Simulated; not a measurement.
# Ta2O5 (98 atoms): melt and quench, part 2 of 4

What local order forms when Ta2O5 (98 atoms) is quenched by DFT dynamics?

Kohn-Sham DFT, r2SCAN, PAW (set soft_2), plane waves.

The cell: 70 O and 28 Ta. Sampling is at Γ alone, for a cell whose shortest periodic width is 11 Å. No spin–orbit coupling is included.

So far. Step 3 (Melting at 3400 K): Over the second half of 555 fs the temperature averages 4008 K, falling from about 4461 to 3816 K (means over the first and last quarter of that half). From first frame to last O has the largest mean square displacement, 6.1 Å² at the end; the farthest move is 4.31 Å. By the end of the lags followed (0.28 ps), the least mobile element has a mean square displacement of 0.98 Å², too little over such short lags to show that the memory of the start is lost.

### 4. Liquid at 2550 K

The hot cell is sampled with a Nosé–Hoover thermostat, which disturbs diffusion little, and with stress on.

input.yaml reads:

```yaml
crystal:
  lattice:
    - [11.1116, 0.0, 0.0]
    - [0.0, 11.1116, 0.0]
    - [0.0, 0.0, 11.1116]
  atoms:
    - { symbol: O, position: [0.92191, 0.02477, 0.84308] }
    - { symbol: O, position: [0.36509, 0.90983, 0.3025] }
    - { symbol: O, position: [0.43665, 0.43877, 0.32757] }
    - { symbol: O, position: [0.35832, 0.99116, 0.51248] }
    [... 88 atom lines left out ...]
    - { symbol: Ta, position: [0.04434, 0.60561, 0.25698] }
    - { symbol: Ta, position: [0.74637, 0.51363, 0.45468] }
    - { symbol: Ta, position: [0.73324, 0.47266, 0.1449] }
    - { symbol: Ta, position: [0.22414, 0.54358, 0.98697] }
    - { symbol: Ta, position: [0.01451, 0.13508, 0.92937] }
    - { symbol: Ta, position: [0.40239, 0.92405, 0.92441] }
kpoints:
  mp_grid: { grid: [1, 1, 1] }
hamiltonian:
  xc: r2scan
scf:
  occupations: { method: fermi_dirac, width: 0.22 }
output:
  forces: true
  stress: true
md:
  timestep: 1.5
  n_steps: 350
  ensemble: nvt_nose_hoover
  temperature: 2550
  initial_velocities: maxwell_boltzmann
  seed: 5641
```

On the command line:

```
> dft run input.yaml --threads 32 --pin off --max-ram 143360MiB --backend cuda --events-out ev --progress --plain --runs-dir out
```

Numbers of over 12 decimals in the logs are rounded to 6 here.

What it wrote:

```text
[...]
Warning: output.stress: scf.convergence.dr2_threshold = 9.8e-8 eV (the default of an md: trajectory) is looser than the 9.8e-9 eV advised for a printed stress (1e-10 eV for each atom of the cell: 98). What an SCF threshold leaves in a stress goes as its square root, and in the free energy as the threshold itself, and one threshold admits the most on a small cell: [...]
[...]
Crystal: 98 atoms, lattice volume = 1371.923 Å³
Basis set: ecut = 500 eV, 34889 PW (Γ), exchange–correlation on 360×360×360 points (64 copies of the dense FFT grid, shifted against one another)
Bands: 511, of which v1, the nominal top of the filled ones, is band 392 counted from 1 (391 counted from 0)
Symmetry: 1 space group operations
k-points: 1
[...]
SCF iter   1: F=—  HF=-318278.762257 eV  |F-HF|=—  |Δ(HF+E_count)|=         —  Δρ=1.63e-2  dr2=5.90e0  dr2_τ=7.18e0  ethr=1.77e-3  ⟨swp⟩=5.0  Hψ=1978  notcnv=0
[...]
SCF iter   2: F=—  HF=-318285.566353 eV  |F-HF|=—  |Δ(HF+E_count)|=    6.80e0  Δρ=4.47e-2  dr2=4.24e1  dr2_τ=2.87e0  ethr=7.53e-4  ⟨swp⟩=2.0  Hψ=1070  notcnv=0  recentre
[...]
SCF 1 converged in 16 iterations: F = -318279.571366 eV  dr2 = 8.62e-8
[...]
md step    24: t =    36.00 fs  T =  3254.0 K  F+E_penalty+E_count = -318289.52285469 eV  E_kin = 40.799527 eV  conserved = -318247.62251346 eV  P_inst = 2.2365 GPa  (6 SCF iters)
[... from here on, the SCF cycles and remarks between the steps are left out ...]
md step    60: t =    90.00 fs  T =  3154.7 K  F+E_penalty+E_count = -318293.34922783 eV  E_kin = 39.554019 eV  conserved = -318247.62434136 eV  P_inst = 0.7317 GPa  (12 SCF iters)
md step    96: t =   144.00 fs  T =  3063.0 K  F+E_penalty+E_count = -318296.56411865 eV  E_kin = 38.404673 eV  conserved = -318247.66807450 eV  P_inst = 4.4074 GPa  (6 SCF iters)
md step   132: t =   198.00 fs  T =  2758.3 K  F+E_penalty+E_count = -318296.78268971 eV  E_kin = 34.584785 eV  conserved = -318247.64984640 eV  P_inst = 1.8255 GPa  (7 SCF iters)
md step   168: t =   252.00 fs  T =  2863.2 K  F+E_penalty+E_count = -318301.68677300 eV  E_kin = 35.899954 eV  conserved = -318247.68318364 eV  P_inst = 4.8802 GPa  (7 SCF iters)
md step   204: t =   306.00 fs  T =  2621.0 K  F+E_penalty+E_count = -318302.30000856 eV  E_kin = 32.863045 eV  conserved = -318247.67881006 eV  P_inst = 6.5362 GPa  (7 SCF iters)
md step   240: t =   360.00 fs  T =  2497.3 K  F+E_penalty+E_count = -318304.24127360 eV  E_kin = 31.311876 eV  conserved = -318247.67583274 eV  P_inst = 4.0406 GPa  (11 SCF iters)
md step   276: t =   414.00 fs  T =  2609.3 K  F+E_penalty+E_count = -318309.17980049 eV  E_kin = 32.715823 eV  conserved = -318247.69469327 eV  P_inst = 3.5804 GPa  (6 SCF iters)
md step   308: t =   462.00 fs  T =  2341.9 K  F+E_penalty+E_count = -318308.37285141 eV  E_kin = 29.363227 eV  conserved = -318247.67748019 eV  P_inst = 2.1812 GPa  (6 SCF iters)
md step   312: t =   468.00 fs  T =  2373.4 K  F+E_penalty+E_count = -318309.00544213 eV  E_kin = 29.758373 eV  conserved = -318247.69640131 eV  P_inst = 2.4112 GPa  (6 SCF iters)
md step   316: t =   474.00 fs  T =  2470.6 K  F+E_penalty+E_count = -318310.43853848 eV  E_kin = 30.977547 eV  conserved = -318247.70449601 eV  P_inst = 1.8842 GPa  (6 SCF iters)
md step   320: t =   480.00 fs  T =  2440.5 K  F+E_penalty+E_count = -318310.24352879 eV  E_kin = 30.600063 eV  conserved = -318247.69309457 eV  P_inst = 1.7376 GPa  (11 SCF iters)
md step   324: t =   486.00 fs  T =  2462.6 K  F+E_penalty+E_count = -318310.69484867 eV  E_kin = 30.877195 eV  conserved = -318247.68879362 eV  P_inst = 2.1963 GPa  (6 SCF iters)
md step   328: t =   492.00 fs  T =  2592.6 K  F+E_penalty+E_count = -318312.52475167 eV  E_kin = 32.506994 eV  conserved = -318247.71508907 eV  P_inst = 3.0730 GPa  (6 SCF iters)
md step   332: t =   498.00 fs  T =  2454.9 K  F+E_penalty+E_count = -318310.96007604 eV  E_kin = 30.780594 eV  conserved = -318247.70295859 eV  P_inst = 4.8501 GPa  (7 SCF iters)
md step   336: t =   504.00 fs  T =  2347.2 K  F+E_penalty+E_count = -318309.73661075 eV  E_kin = 29.429833 eV  conserved = -318247.68031481 eV  P_inst = 5.6123 GPa  (6 SCF iters)
md step   340: t =   510.00 fs  T =  2552.3 K  F+E_penalty+E_count = -318312.49275697 eV  E_kin = 32.001522 eV  conserved = -318247.72527076 eV  P_inst = 3.8446 GPa  (11 SCF iters)
md step   344: t =   516.00 fs  T =  2469.8 K  F+E_penalty+E_count = -318311.57023533 eV  E_kin = 30.966296 eV  conserved = -318247.69875380 eV  P_inst = 1.7720 GPa  (7 SCF iters)
md step   348: t =   522.00 fs  T =  2398.2 K  F+E_penalty+E_count = -318310.79312578 eV  E_kin = 30.069541 eV  conserved = -318247.69266922 eV  P_inst = -0.1581 GPa  (5 SCF iters)
md step   349: t =   523.50 fs  T =  2405.6 K  F+E_penalty+E_count = -318310.91703880 eV  E_kin = 30.161710 eV  conserved = -318247.69524839 eV  P_inst = -0.5477 GPa  (6 SCF iters)
md step   350: t =   525.00 fs  T =  2418.2 K  F+E_penalty+E_count = -318311.10753962 eV  E_kin = 30.319797 eV  conserved = -318247.69917448 eV  P_inst = -0.8516 GPa  (11 SCF iters)
SCF converged after 11 iterations
[...]
Free energy (F): -318311.107540 eV
[...]
Internal energy: -318310.437127 eV  (E = F + TS)
E sigma→0 (E₀):  -318310.772333 eV
Entropy (-TS):   -0.670413 eV (-6.841 meV/atom)
Fermi energy:    8.103735 eV
[...]
--- Forces (eV/Å), atoms counted from 1 ---
[... 98 lines of forces left out ...]
  max |Σ_I F_I| component: 1.41e-4 eV/Å
--- Stress (GPa, compression-positive) ---
       -4.193762      -0.957719       3.450755
       -0.957720      -1.009244      -1.966858
        3.450756      -1.966855      -4.506421
  P = ⅓ Tr σ = -3.2365 GPa (-32.365 kbar)
--- MD trajectory: 350 steps, t = 0.0 → 525.0 fs ---
[...]
conserved energy: peak-to-peak 1.341e-1 eV (1.368e-3 eV/atom) over 525.0 fs
```

The job ended after 4.1 min (1 × NVIDIA GB200 with 32 threads of Arm Neoverse V2, shared host; peak memory 1.7 GiB; 20 min of CPU time).

That memory is the host's.

The program notes that the SCF threshold is loose for the stress.

Rows from the run:

| time (fs) | T (K) | potential (meV/atom) | conserved (meV/atom) |
| --- | --- | --- | --- |
| 0.0 | 2550 | 0.0 | 0.00 |
| 36.0 | 3254 | -101.5 | -0.24 |
| 72.0 | 3075 | -109.5 | -0.27 |
| 102.0 | 2856 | -115.4 | -0.32 |
| 138.0 | 2953 | -154.7 | -0.26 |
| 174.0 | 2908 | -174.6 | -0.42 |
| 210.0 | 2555 | -158.3 | -0.53 |
| 240.0 | 2741 | -202.3 | -0.81 |
| 282.0 | 2834 | -241.5 | -0.86 |
| 318.0 | 2473 | -220.5 | -0.59 |
| 354.0 | 2375 | -232.7 | -0.82 |
| 384.0 | 2885 | -317.5 | -1.09 |
| 420.0 | 2627 | -307.8 | -0.85 |
| 456.0 | 2578 | -321.9 | -1.23 |
| 492.0 | 2593 | -336.3 | -1.19 |
| 525.0 | 2418 | -321.8 | -1.02 |

Mean square displacement from the first frame to the last: O 2.9 Å², Ta 1.2 Å².

Table of mean square displacement by time lag:

| time lag (fs) | O (Å²) | Ta (Å²) |
| --- | --- | --- |
| 2 | 9.6e-4 | 9.4e-5 |
| 12 | 0.0552 | 0.00587 |
| 22 | 0.153 | 0.0195 |
| 33 | 0.244 | 0.0392 |
| 56 | 0.390 | 0.0946 |
| 66 | 0.443 | 0.124 |
| 76 | 0.489 | 0.155 |
| 88 | 0.541 | 0.191 |
| 99 | 0.587 | 0.223 |
| 110 | 0.636 | 0.254 |
| 120 | 0.688 | 0.284 |
| 142 | 0.799 | 0.347 |
| 153 | 0.850 | 0.376 |
| 164 | 0.900 | 0.404 |
| 176 | 0.957 | 0.436 |
| 186 | 1.01 | 0.463 |
| 196 | 1.06 | 0.491 |
| 207 | 1.11 | 0.518 |
| 230 | 1.22 | 0.575 |
| 240 | 1.27 | 0.602 |
| 250 | 1.31 | 0.628 |
| 262 | 1.37 | 0.659 |

Over the second half of 525 fs the temperature averages 2628 K with swings of 192 K r.m.s. The conserved energy stays within 1.4 meV/atom, peak to peak. From first frame to last O has the largest mean square displacement, 2.9 Å² at the end; the farthest move is 3.25 Å. By the end of the lags followed (0.26 ps), the least mobile element has a mean square displacement of 0.66 Å², too little over such short lags to show that the memory of the start is lost. The potential energy still drifts by -50 meV/atom between the last two quarters, so the cell isn't at equilibrium and its averages are those of a relaxing fluid. The run spans 0.53 ps, too short for its means to be equilibrium values.

### 5. Structure statistics late in the run

The g(r) is a mean over the second half; what follows it is taken at the last frame.

Density 7.49 g/cm³, 14.00 Å³ an atom.

Mean of 14 frames. Pair distribution functions g(r), in bins of 0.2 Å:

| r (Å) | total | O-O | O-Ta | Ta-Ta |
| --- | --- | --- | --- | --- |
| 1.60 | 0.06 | 0.00 | 0.15 | 0.00 |
| 1.80 | 1.59 | 0.00 | 3.90 | 0.00 |
| 2.00 | 1.80 | 0.03 | 4.37 | 0.00 |
| 2.20 | 0.86 | 0.35 | 1.67 | 0.00 |
| 2.40 | 0.85 | 1.24 | 0.55 | 0.00 |
| 2.60 | 1.06 | 1.84 | 0.29 | 0.00 |
| 2.80 | 1.02 | 1.77 | 0.25 | 0.17 |
| 3.00 | 0.98 | 1.59 | 0.31 | 0.54 |
| 3.20 | 0.94 | 1.25 | 0.42 | 1.54 |
| 3.40 | 0.89 | 0.97 | 0.62 | 1.77 |
| 3.60 | 0.94 | 0.85 | 0.83 | 2.00 |
| 3.80 | 1.04 | 0.86 | 1.08 | 1.85 |
| 4.00 | 0.99 | 0.82 | 1.18 | 1.09 |
| 4.20 | 1.01 | 0.76 | 1.38 | 0.76 |
| 4.40 | 0.99 | 0.78 | 1.31 | 0.79 |
| 4.60 | 1.04 | 0.86 | 1.30 | 0.80 |
| 4.80 | 1.03 | 0.97 | 1.12 | 0.96 |
| 5.00 | 1.04 | 1.07 | 1.03 | 0.88 |
| 5.20 | 1.02 | 1.12 | 0.89 | 0.95 |
| 5.40 | 1.03 | 1.16 | 0.89 | 0.93 |

Bonds by pair of elements; cutoffs follow the first minimum of g(r), held within bounds set by covalent radii, and pairs that aren't listed don't count as bonded:

| pair A-B | cutoff (Å) | bonds | mean length (Å) | spread (Å) | shortest (Å) | B about A | A about B |
| --- | --- | --- | --- | --- | --- | --- | --- |
| O-Ta | 2.83 | 163 | 2.06 | 0.227 | 1.67 | 2.33 | 5.82 |

How many atoms have how many bonded neighbours:

| element | mean | 2 | 3 | 4 | 5 | 6 | 7 | 8 |
| --- | --- | --- | --- | --- | --- | --- | --- | --- |
| O | 2.33 | 47 | 23 | 0 | 0 | 0 | 0 | 0 |
| Ta | 5.82 | 0 | 0 | 1 | 7 | 17 | 2 | 1 |

First main peaks of g(r), for some of the pairs, lie near 1.9 Å (O-Ta) and 3.6 Å (Ta-Ta). By these cutoffs 67 % of O atoms have 2 and 61 % of Ta atoms have 6 bonded neighbours.

### 6. Quench from 2550 to 300 K

The set temperature is lowered linearly, to freeze the liquid.

input.yaml reads:

```yaml
crystal:
  lattice:
    - [11.1116, 0.0, 0.0]
    - [0.0, 11.1116, 0.0]
    - [0.0, 0.0, 11.1116]
  atoms:
    - { symbol: O, position: [0.95687, 0.98332, 0.80407] }
    - { symbol: O, position: [0.44615, 0.00646, 0.35759] }
    - { symbol: O, position: [0.47216, 0.43204, 0.29133] }
    - { symbol: O, position: [0.31368, 0.03232, 0.59713] }
    [... 88 atom lines left out ...]
    - { symbol: Ta, position: [0.02056, 0.66867, 0.26966] }
    - { symbol: Ta, position: [0.69411, 0.53048, 0.42567] }
    - { symbol: Ta, position: [0.80188, 0.50726, 0.09941] }
    - { symbol: Ta, position: [0.10644, 0.41412, 0.01718] }
    - { symbol: Ta, position: [0.99274, 0.05579, 0.94234] }
    - { symbol: Ta, position: [0.45245, 0.88098, 0.91103] }
kpoints:
  mp_grid: { grid: [1, 1, 1] }
hamiltonian:
  xc: r2scan
scf:
  occupations: { method: fermi_dirac, width: 0.22 }
output:
  forces: true
md:
  timestep: 1.5
  n_steps: 1120
  ensemble: nvt_langevin
  temperature: 2550
  initial_velocities: maxwell_boltzmann
  seed: 7628
  temperature_schedule: [{ n_steps: 1120, end_temperature: 300.0 }]
```

What it wrote:

```text
[...]
Crystal: 98 atoms, lattice volume = 1371.923 Å³
Basis set: ecut = 500 eV, 34889 PW (Γ), exchange–correlation on 360×360×360 points (64 copies of the dense FFT grid, shifted against one another)
Bands: 511, of which v1, the nominal top of the filled ones, is band 392 counted from 1 (391 counted from 0)
Symmetry: 1 space group operations
k-points: 1
[...]
SCF iter   1: F=—  HF=-318310.298613 eV  |F-HF|=—  |Δ(HF+E_count)|=         —  Δρ=1.49e-2  dr2=4.73e0  dr2_τ=6.83e0  ethr=1.77e-3  ⟨swp⟩=5.0  Hψ=1976  notcnv=0
[...]
SCF iter   3: F=—  HF=-318311.145845 eV  |F-HF|=—  |Δ(HF+E_count)|=   4.16e-2  Δρ=3.69e-3  dr2=2.57e-1  dr2_τ=2.24e-2  ethr=6.17e-5  ⟨swp⟩=2.0  Hψ=776  notcnv=0
[...]
SCF iter  13: F=-318311.106812 eV  HF=-318311.106812 eV  |F-HF|=7.33e-9  |Δ(HF+E_count)|=   1.10e-8  Δρ=1.51e-6  dr2=2.05e-8  dr2_τ=3.53e-9  ethr=1.25e-11  ⟨swp⟩=4.0  Hψ=1412  notcnv=0
SCF 1 converged in 13 iterations: F = -318311.106812 eV  dr2 = 2.05e-8
[...]
md step     0: t =     0.00 fs  T =  2524.0 K (target 2550.0 K)  F+E_penalty+E_count = -318311.10681172 eV  E_kin = 31.972461 eV  (13 SCF iters)
[... from here on, the SCF cycles and remarks between the steps are left out ...]
md step    72: t =   108.00 fs  T =  2223.5 K (target 2406.4 K)  F+E_penalty+E_count = -318311.63676135 eV  E_kin = 28.166355 eV  (8 SCF iters)
md step   156: t =   234.00 fs  T =  1932.0 K (target 2237.6 K)  F+E_penalty+E_count = -318316.13104137 eV  E_kin = 24.473886 eV  (8 SCF iters)
md step   240: t =   360.00 fs  T =  1903.0 K (target 2068.9 K)  F+E_penalty+E_count = -318319.65587297 eV  E_kin = 24.106721 eV  (11 SCF iters)
md step   324: t =   486.00 fs  T =  1957.3 K (target 1900.1 K)  F+E_penalty+E_count = -318322.32409645 eV  E_kin = 24.794149 eV  (7 SCF iters)
md step   408: t =   612.00 fs  T =  1776.7 K (target 1731.4 K)  F+E_penalty+E_count = -318322.54773864 eV  E_kin = 22.506545 eV  (7 SCF iters)
md step   492: t =   738.00 fs  T =  1473.7 K (target 1562.6 K)  F+E_penalty+E_count = -318324.61069559 eV  E_kin = 18.668449 eV  (8 SCF iters)
md step   576: t =   864.00 fs  T =  1513.6 K (target 1393.9 K)  F+E_penalty+E_count = -318326.73907038 eV  E_kin = 19.173675 eV  (8 SCF iters)
md step   660: t =   990.00 fs  T =  1363.6 K (target 1225.1 K)  F+E_penalty+E_count = -318326.32362905 eV  E_kin = 17.273362 eV  (11 SCF iters)
md step   744: t =  1116.00 fs  T =  1165.4 K (target 1056.4 K)  F+E_penalty+E_count = -318328.31030597 eV  E_kin = 14.762415 eV  (7 SCF iters)
md step   828: t =  1242.00 fs  T =  1043.4 K (target 887.6 K)  F+E_penalty+E_count = -318331.55065416 eV  E_kin = 13.216731 eV  (7 SCF iters)
md step   912: t =  1368.00 fs  T =   896.3 K (target 718.9 K)  F+E_penalty+E_count = -318335.02433123 eV  E_kin = 11.354018 eV  (7 SCF iters)
md step   936: t =  1404.00 fs  T =   909.2 K (target 670.6 K)  F+E_penalty+E_count = -318336.12096043 eV  E_kin = 11.517098 eV  (7 SCF iters)
md step   948: t =  1422.00 fs  T =   932.9 K (target 646.5 K)  F+E_penalty+E_count = -318337.60183030 eV  E_kin = 11.817233 eV  (7 SCF iters)
md step   960: t =  1440.00 fs  T =   808.6 K (target 622.4 K)  F+E_penalty+E_count = -318336.47274846 eV  E_kin = 10.243020 eV  (10 SCF iters)
md step   972: t =  1458.00 fs  T =   875.8 K (target 598.3 K)  F+E_penalty+E_count = -318337.58652804 eV  E_kin = 11.093960 eV  (7 SCF iters)
md step   984: t =  1476.00 fs  T =   878.4 K (target 574.2 K)  F+E_penalty+E_count = -318338.05590511 eV  E_kin = 11.127574 eV  (7 SCF iters)
md step   996: t =  1494.00 fs  T =   765.6 K (target 550.1 K)  F+E_penalty+E_count = -318338.48737263 eV  E_kin = 9.698225 eV  (7 SCF iters)
md step  1008: t =  1512.00 fs  T =   788.6 K (target 526.0 K)  F+E_penalty+E_count = -318339.06040916 eV  E_kin = 9.989809 eV  (7 SCF iters)
md step  1020: t =  1530.00 fs  T =   603.1 K (target 501.9 K)  F+E_penalty+E_count = -318337.62548236 eV  E_kin = 7.639447 eV  (9 SCF iters)
md step  1032: t =  1548.00 fs  T =   682.9 K (target 477.8 K)  F+E_penalty+E_count = -318339.13370088 eV  E_kin = 8.650391 eV  (7 SCF iters)
md step  1044: t =  1566.00 fs  T =   670.8 K (target 453.7 K)  F+E_penalty+E_count = -318340.14590387 eV  E_kin = 8.497222 eV  (7 SCF iters)
md step  1056: t =  1584.00 fs  T =   644.7 K (target 429.6 K)  F+E_penalty+E_count = -318340.55882173 eV  E_kin = 8.166212 eV  (7 SCF iters)
md step  1068: t =  1602.00 fs  T =   532.0 K (target 405.5 K)  F+E_penalty+E_count = -318340.21593602 eV  E_kin = 6.738854 eV  (7 SCF iters)
md step  1080: t =  1620.00 fs  T =   567.1 K (target 381.4 K)  F+E_penalty+E_count = -318340.53105984 eV  E_kin = 7.184104 eV  (9 SCF iters)
md step  1092: t =  1638.00 fs  T =   568.5 K (target 357.3 K)  F+E_penalty+E_count = -318340.88276861 eV  E_kin = 7.201204 eV  (7 SCF iters)
md step  1104: t =  1656.00 fs  T =   552.2 K (target 333.1 K)  F+E_penalty+E_count = -318341.63412638 eV  E_kin = 6.995134 eV  (7 SCF iters)
md step  1116: t =  1674.00 fs  T =   501.6 K (target 309.0 K)  F+E_penalty+E_count = -318341.87005522 eV  E_kin = 6.353567 eV  (6 SCF iters)
md step  1119: t =  1678.50 fs  T =   497.6 K (target 303.0 K)  F+E_penalty+E_count = -318342.10445372 eV  E_kin = 6.303339 eV  (7 SCF iters)
md step  1120: t =  1680.00 fs  T =   500.0 K (target 301.0 K)  F+E_penalty+E_count = -318342.15782680 eV  E_kin = 6.333439 eV  (9 SCF iters)
SCF converged after 9 iterations
[...]
Free energy (F): -318342.157827 eV
[...]
Internal energy: -318342.142121 eV  (E = F + TS)
E sigma→0 (E₀):  -318342.149974 eV
Entropy (-TS):   -0.015706 eV (-0.160 meV/atom)
Fermi energy:    8.180887 eV
[...]
--- Forces (eV/Å), atoms counted from 1 ---
[... 98 lines of forces left out ...]
  max |Σ_I F_I| component: 1.46e-4 eV/Å
--- MD trajectory: 1120 steps, t = 0.0 → 1680.0 fs ---
[...]
```

Run time: 12 min. Hardware: 1 × NVIDIA GB200 with 32 threads; peak memory 1.6 GiB; 39 min of CPU time.

That memory is the host's.

The trajectory, sampled:

| time (fs) | T (K) | potential (meV/atom) |
| --- | --- | --- |
| 0.0 | 2524 | 0.0 |
| 126.0 | 2473 | -24.0 |
| 234.0 | 1932 | -51.3 |
| 342.0 | 1813 | -78.4 |
| 450.0 | 2309 | -104.1 |
| 558.0 | 1816 | -71.5 |
| 666.0 | 1314 | -119.3 |
| 792.0 | 1617 | -155.6 |
| 900.0 | 1473 | -165.1 |
| 1008.0 | 1342 | -156.3 |
| 1116.0 | 1165 | -175.5 |
| 1224.0 | 1199 | -219.2 |
| 1332.0 | 1016 | -236.5 |
| 1458.0 | 876 | -270.2 |
| 1566.0 | 671 | -296.3 |
| 1680.0 | 500 | -316.8 |

Mean square displacement at the end: O 1.3 Å², Ta 0.64 Å².

Potential energy along the quench, in blocks of steps:

| from (ps) | to (ps) | mean T (K) | potential energy (meV/atom, from the first step) |
| --- | --- | --- | --- |
| 0.00 | 0.13 | 2376 | 10.7 |
| 0.14 | 0.24 | 2140 | -33.7 |
| 0.25 | 0.36 | 1921 | -73.3 |
| 0.38 | 0.48 | 2041 | -98.5 |
| 0.49 | 0.59 | 1838 | -92.6 |
| 0.61 | 0.72 | 1553 | -132.6 |
| 0.74 | 0.85 | 1482 | -146.1 |
| 0.86 | 0.96 | 1433 | -168.1 |
| 0.97 | 1.08 | 1402 | -166.6 |
| 1.10 | 1.20 | 1219 | -193.2 |
| 1.21 | 1.31 | 1117 | -221.7 |
| 1.33 | 1.44 | 905 | -250.2 |
| 1.46 | 1.57 | 752 | -280.4 |
| 1.58 | 1.68 | 552 | -306.3 |

The set temperature runs from 2550 K to 300 K at 1339 K/ps. The potential energy falls by 317 meV/atom from the first block (2376 K) to the last (552 K); harmonic vibrations alone would give 236 meV/atom, and the rest comes from structural change and anharmonicity.

(Continued in part 3 of 4.)

[Logs are printed without paths, hosts, clocks, repeated set-up lines and the standing remarks that a program may print on its own settings, such as how far it seeks lower states.]

[Hosts, paths, dates, database ids (printed as entryN), source tags and the programs' standing remarks are cut or masked in the printed files.]
